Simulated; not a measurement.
### Phonons of Ta(100) film of 4 layers

The cell holds 4 atoms: 4 Ta. Cell: a = 3.086 Å, b = 3.086 Å, c = 33.730 Å, α = 90.0°, β = 90.0°, γ = 90.0°. It derives from Ta. Vacuum lies along c.

* method: DFT LDA, scalar-relativistic, plane waves, PAW
* program: unnamed code
* settings of one run: cutoff 420 eV, 8×8×1 k-mesh, Methfessel-Paxton occupations, smearing width 0.2 eV, 2×2×1 q-mesh
* cost: 7 runs, 9.4 min in all on 4 threads of Arm Neoverse V2, shared host (the runs of this entry)
* notes: Values taken over the cell’s volume include its vacuum. The program’s warnings: eigensolver not converged, symmetry narrowed by fft grid and vibrations at or below zero. No spin–orbit coupling, which matters for Ta. The structure is a hand-built model. The structure was built by hand as an ordered model, and its stability against other phases was not tested.
* phonon run of the rows without a label of their own: LDA, q 2×2×1, k 8×8×1
* softest mode on the q mesh: -52.5 cm⁻¹ at q = (0.5, 0.5, 0)
* highest frequency, solved or plainly interpolated: 203 cm⁻¹

The lattice is dynamically unstable at this level: a mode at q = (0.5, 0.5, 0) is imaginary, 52.5i cm⁻¹, so no harmonic coupling constant or resistivity is defined for this structure. These meshes are coarse, and single modes of a metal can move by tens of cm⁻¹ with the k mesh. Spin–orbit coupling, left out here, matters for Ta.

[Hosts, paths, dates, database ids (printed as entryN), source tags and the programs' standing remarks are cut or masked in the printed files.]
